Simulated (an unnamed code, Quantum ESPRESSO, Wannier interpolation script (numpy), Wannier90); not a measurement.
# free-standing square Rh monolayer, spacing 2.904 A: anomalous Hall and Nernst conductivities from Wannier functions, part 2 of 3

How large a transverse current does the Berry curvature of free-standing square Rh monolayer, spacing 2.904 A drive, and how does it follow the filling?

unnamed code; PBE, plane waves, spinors with spin–orbit coupling; Wannier interpolation.

So far. Step 2 (The state with spin–orbit coupling): The run ends ferromagnetic, in the typed pattern. Step 3 (The Wannier set): The run wrote the overlaps, projections and energies for the next step.

## Step 4: Berry-phase sums

Level of this step: Wannier interpolation of PBE plane-wave DFT on spinors with spin-orbit coupling, norm-conserving fully relativistic potentials; rigid bands, intrinsic parts; majority spin along the axis (Wannier interpolation script (numpy)).

Now the model is summed over the zone. Several meshes show the convergence; the finer ones use the symmetry of the state to skip equivalent points.

A script picks the subspace from the projections, lowers the spread by a short descent, and takes spin and orbital operators from the orthonormalised projections. Pairs of states closer than 0.02 eV are damped in the spin and orbital sums (the key broadening serves the optics alone). Meshes are rounded to multiples of the Wannier mesh, and the results are averaged over the point group, which imposes its zeros and equalities. The tops of the windows are set anew from the energies on the Wannier mesh. The key l_leaves_out drops the listed p shells from the orbital operator. The cell holds 14.0 Å along the normal, vacuum included. Logs give S/cm of that cell; tables and results give the sheet's conductance, and components with a current or field along the normal have no meaning. The axis is that of the majority spin, which the programs print as a positive magnetization.

File berry.in:

```
seed = w
model = projections
fermi_energy = -2.05051
temperature = 300
threads = 2
electrons = 9
moments = -0.000 0.000 1.342
meshes = 55 55 1  120 120 1  180 180 1
reduce_mesh = true
outer_window = -5.72 35.66
frozen_window = -5.72 0.95
subspace_iterations = 15
spread_steps = 150
start = atomic
l_leaves_out = 2  # p shells of the metals
broadening = 0.2
plane = -0.5 -0.5 -0.0  1 0 0  0 1 0
plane_points = 61
node_window = 0.2
node_mesh = 14
tight_binding_limit = true
bands_file = bands.tsv
path = 0 0 0  0 0.5 0  0.5 0.5 0  0 0 0
check_window = 1.5
```

Launch:

```sh
$ python berry.py berry.in
```

The log of the run:

```text
Wannier interpolation of Berry-phase quantities

 bands 138, functions 18, k-points 25 (5 5 1), neighbours 6
 states in the outer window: 110 to 129; frozen: 10 to 14
 subspace: Omega_I = 15.4623 A^2 after 15 iterations; least singular value of the projections 9.31e-02; spread descent 43 steps; share on the trial orbitals 0.9346
 total spread 25.7442 A^2
   n      centre (A)                     spread (A^2)
   1    0.0000    0.0000    7.0000     1.9846
   2    0.0000    0.0000    7.0003     1.9906
   3    0.0000    0.0000    7.0000     2.3973
   4    0.0000    0.0000    6.9997     2.4586
   5    0.0000    0.0000    7.0000     2.1062
   6    0.0000    0.0000    7.0000     2.1577
[...]
sums are averaged over 16 operations of the point group (8 with time reversal)
 Fermi level of the model for 9 electrons at 300 K: -2.0274 eV (+23 meV from the typed one)

 bands on the path within 1.5 eV of the Fermi level: miss against the run's own, r.m.s. 7.5 meV, largest 47 meV (645 levels)
 model ready after 3 s

 anomalous Hall conductivity at the Fermi level (S/cm)
   mesh            T = 0: yz          zx          xy    |  T: yz          zx          xy       seconds   points summed
   55   55    1          0.0         0.0       310.6  |         0.0         0.0       285.7       0.8      3025
  120  120    1          0.0         0.0       326.1  |         0.0         0.0       280.9       0.6      2275
  180  180    1          0.0         0.0       321.7  |         0.0         0.0       278.1       1.2      4750
 mesh 55 55 1: spin Hall z:xy x:yz y:zx     117.5      -0.4      -2.1; orbital     448.1    -241.4    -139.0; Nernst   0.000   0.000   1.585
 mesh 120 120 1: spin Hall z:xy x:yz y:zx     113.4      -0.4      -2.0; orbital     451.1    -241.4    -139.3; Nernst   0.000   0.000   1.652
 mesh 180 180 1: spin Hall z:xy x:yz y:zx     112.3      -0.4      -2.0; orbital     450.2    -241.4    -139.4; Nernst   0.000   0.000   1.690
 without the off-diagonal position elements, mesh 120 120 1, at T:         0.0         0.0       283.7
 largest part removed by the averaging on the shifted mesh 55 55 1 (noise of model and mesh): ahc 0, shc 0, ohc 1

 at the Fermi level, T = 300 K: states below 9.000, density of states 2.645 /eV a cell
 anomalous Nernst conductivity yz zx xy (A/(m K)):     0.000     0.000     1.690
 plasma energies xx yy zz (eV):    3.250    3.250    0.000
 spin moment of the model (muB):    0.000    0.000    1.571
 orbital moment about the atoms (muB):   0.0000   0.0000   0.2711
 spin Hall conductivity ((hbar/e) S/cm); rows current, columns field
   x         0.0        0.0        0.0
             0.0        0.0       -0.4
             0.0        2.0        0.0
   y         0.0        0.0        0.4
             0.0        0.0        0.0
            -2.0        0.0        0.0
   z         0.0      112.3        0.0
          -112.3        0.0        0.0
             0.0        0.0        0.0
 orbital (atom-centred) Hall conductivity ((hbar/e) S/cm); rows current, columns field
   x         0.0        0.0        0.0
             0.0        0.0     -241.4
             0.0      139.4        0.0
   y         0.0        0.0      241.4
             0.0        0.0        0.0
          -139.4        0.0        0.0
   z         0.0      450.2        0.0
          -450.2        0.0        0.0
             0.0        0.0        0.0
[...]
curvature map on 61 x 61 points: largest |Omega| x y z (A^2)        0.0        0.0      576.6

 touching points of neighbouring bands within 0.2 eV: 8 found (0 s; the search isn't exhaustive)
    k (fractional)              lower band  E-EF (eV)  Chern number
   0.1545  -0.4870   0.0000        9       0.174 line or unresolved
  -0.4870   0.1545   0.0000        9       0.174 line or unresolved
   0.2890   0.1590   0.0000        9      -0.157 line or unresolved
   0.1590   0.2890   0.0000        9      -0.157 line or unresolved
  -0.2048   0.3154   0.0000        9      -0.115 line or unresolved
   0.3153  -0.2049   0.0000        9      -0.115 line or unresolved
  -0.0421  -0.3464   0.0000        9       0.058 line or unresolved
  -0.3464  -0.0421   0.0000        9       0.058 line or unresolved

 done after 7 s
```

Elapsed: 7.1 s, on 2 threads of Arm Neoverse V2, shared host; peak memory 0.26 GiB; 10 s of CPU time.

Counting electrons on the dense mesh moves the Fermi energy by +23 meV from the typed one; the mesh and smearing of the self-consistent run and the miss of the model all enter. All sums of the script use the moved value.

The model follows the run's bands within 1.5 eV of the Fermi energy to 7.5 meV r.m.s. and 47 meV at worst, inside the 50 and 400 meV that were set as limits.

Wannier model against the run's bands. The electronic bands at the labelled points (eV, zero at the Fermi level of the self-consistent run; # counts the bands kept):

```
          point     #6     #7     #8     #9    #10    #11   #12   #13
              Γ  -0.99  -0.74  -0.46  -0.36   0.34   0.53  1.02  2.02
0.53 of the way  -0.97  -0.90  -0.77  -0.69  -0.09   0.42  0.52  6.18
              X  -1.06  -0.70  -0.04   0.14   0.58   2.43  2.52  4.55
0.47 of the way  -1.20  -0.78  -0.70  -0.15   0.30   4.31  4.56  4.88
              M  -0.82  -0.80   0.36   0.74   1.56   6.81  7.02  7.19
0.53 of the way  -1.23  -1.13  -0.56  -0.21  -0.19  -0.10  0.64  7.67
              Γ  -0.99  -0.74  -0.46  -0.36   0.34   0.53  1.02  2.02
```

The same for DFT:

```csv
point,#6,#7,#8,#9,#10,#11,#12,#13
Γ,-0.99,-0.74,-0.46,-0.36,0.34,0.53,1.02,2.02
X,-1.06,-0.70,-0.04,0.14,0.58,2.27,2.40,4.13
M,-0.82,-0.80,0.36,0.73,1.55,6.09,6.36,6.45
Γ,-0.99,-0.74,-0.46,-0.36,0.34,0.53,1.02,2.02
```

On the meshes from coarse to fine the Hall conductance at 300 K reads 1.032, 1.015 and 1.005 e²/h. The last step changes it by about 1 %, so at the Fermi energy the sum has settled for this model.

On the meshes from coarse to fine the spin Hall component z:xy at 300 K reads 0.425, 0.410 and 0.406 (hbar/e) e²/h. The last step changes it by under 1 %, so at the Fermi energy the sum has settled for this model.

T = 300 K, mesh [180, 180, 1]. The anomalous Hall conductivity, xy by shift of the Fermi energy, zero at the neutral filling:

| shift of the Fermi energy (eV) | anomalous Hall conductivity, xy (e²/h) |
| --- | --- |
| -1.50 | -0.069 |
| -1.40 | -1.14 |
| -1.30 | -1.85 |
| -1.20 | -2.06 |
| -1.10 | -2.43 |
| -1.00 | -3.76 |
| -0.90 | -3.26 |
| -0.80 | -3.03 |
| -0.65 | -0.819 |
| -0.55 | -0.704 |
| -0.45 | -0.521 |
| -0.35 | 0.198 |
| -0.25 | 0.623 |
| -0.15 | 1.14 |
| -0.05 | 1.33 |
| 0.00 | 1.00 |
| 0.05 | 0.518 |
| 0.15 | 1.08 |
| 0.25 | 1.78 |
| 0.35 | 1.08 |
| 0.45 | 0.643 |
| 0.55 | 0.39 |
| 0.65 | 0.152 |
| 0.80 | 0.091 |
| 0.90 | 0.077 |
| 1.00 | 0.068 |
| 1.10 | 0.06 |
| 1.20 | 0.055 |
| 1.30 | 0.05 |
| 1.40 | 0.047 |
| 1.50 | 0.044 |

T = 300 K, mesh [180, 180, 1]. Table of anomalous Nernst conductivity, xy by shift of the Fermi energy, zero at the neutral filling:

shift of the Fermi energy (eV), anomalous Nernst conductivity, xy (nA/K) and a bar from the least value:
```
    -1.50       2.78 #########################
    -1.35       1.96 #####################
    -1.20      -0.29 ##########
    -1.05       3.72 ##############################
    -0.95      -1.55 ###
    -0.80      -1.09 #####
    -0.65      -2.16 
    -0.50      -0.51 ########
    -0.35      -1.45 ####
    -0.20      -1.46 ####
    -0.05       0.82 ###############
     0.00       2.37 #######################
     0.05       1.57 ###################
     0.20      -2.05 #
     0.35       1.49 ###################
     0.50       0.64 ##############
     0.65       0.32 #############
     0.80       0.05 ###########
     0.95       0.03 ###########
     1.05       0.02 ###########
     1.20       0.01 ###########
     1.35       0.01 ###########
     1.50       0.01 ###########
```

Bands and moments of 0 K. Table of anomalous Nernst conductivity, xy by T:

| T (K) | anomalous Nernst conductivity, xy (nA/K) |
| --- | --- |
| 50 | 0.679 |
| 100 | 1.30 |
| 150 | 1.82 |
| 200 | 2.16 |
| 300 | 2.37 |
| 400 | 2.12 |
| 500 | 1.65 |

T = 300 K, mesh [180, 180, 1]. Table of spin Hall conductivity, z:xy by shift of the Fermi energy, zero at the neutral filling:

shift of the Fermi energy (eV), spin Hall conductivity, z:xy ((hbar/e) e²/h) and a bar from the least value:
```
    -1.50     -0.232 #######
    -1.35     -0.225 #######
    -1.20     -0.512 
    -1.05     -0.317 #####
    -0.95      0.210 ##################
    -0.80      0.389 ######################
    -0.65     -0.066 ###########
    -0.50     -0.171 ########
    -0.35      0.203 #################
    -0.20      0.342 #####################
    -0.05      0.526 #########################
     0.00      0.406 ######################
     0.05      0.198 #################
     0.20      0.721 ##############################
     0.35      0.413 #######################
     0.50     -0.048 ###########
     0.65      0.078 ##############
     0.80      0.092 ###############
     0.95      0.085 ###############
     1.05      0.080 ##############
     1.20      0.073 ##############
     1.35      0.067 ##############
     1.50      0.063 ##############
```

Sign(Ω) log10(1 + |Ω|/Å²), Ω along z of the filled states over k along [1.0, 0.0, 0.0] and k along [0.0, 1.0, 0.0].

Ten even steps from '_' (-1.52) to '@' (1.25), each cell a mean:
```
++++++++++++**++++++++++============++++++++++**++++++++++++
++++++++++****++++++++====--::::--====++++++++****++++++++++
++++++++++####**++++====::________::====++++**####++++++++++
++++++++**@@##++++++++====........====++++++++##@@**++++++++
******##%%**++++==----==--::::::::--==----==++++**%%##******
++++++****++====================================++****++++++
++++++++++==--================================--==++++++++++
++++++++++==--======------========------======--==++++++++++
++++==--============--::----====----::--============--==++++
====::__::::--==++==----++++++++++++----==++==--::::__::====
==--..____..--==++====--++++++++++++--====++==--..____..--==
==--..____..--==++====--++++++++++++--====++==--..____..--==
====::__::::--==++==----++++++++++++----==++==--::::__::====
++++==--============--::----====----::--============--==++++
++++++++++==--======------========------======--==++++++++++
++++++++++==--================================--==++++++++++
++++++****++====================================++****++++++
******##%%**++++==----==--::::::::--==----==++++**%%##******
++++++++**@@##++++++++====........====++++++++##@@**++++++++
++++++++++####**++++====::________::====++++**####++++++++++
++++++++++****++++++++====--::::--====++++++++****++++++++++
++++++++++++**++++++++++============++++++++++**++++++++++++
```
Columns: k along [1.0, 0.0, 0.0] from -0.5 to 0.5; rows upwards: k along [0.0, 1.0, 0.0] from -0.5 to 0.5.

(Continued in part 3 of 3.)

[Logs and program files are shortened in this print: banners, set-up blocks, solver, clock and traceback lines can be left out without a mark of their own.]

[Logs are printed without paths, hosts, clocks, repeated set-up lines and the standing remarks that a program may print on its own settings, such as how far it seeks lower states.]

[Hosts, paths, dates, database ids (printed as entryN), source tags and the programs' standing remarks are cut or masked in the printed files.]

[Where a cell is said to come from a database of computed structures, the database is the Materials Project.]

[Lattice constants of own cells that a recipe calls measured were typed without a cited source.]

[This study's Quantum ESPRESSO runs used version 7.5.]
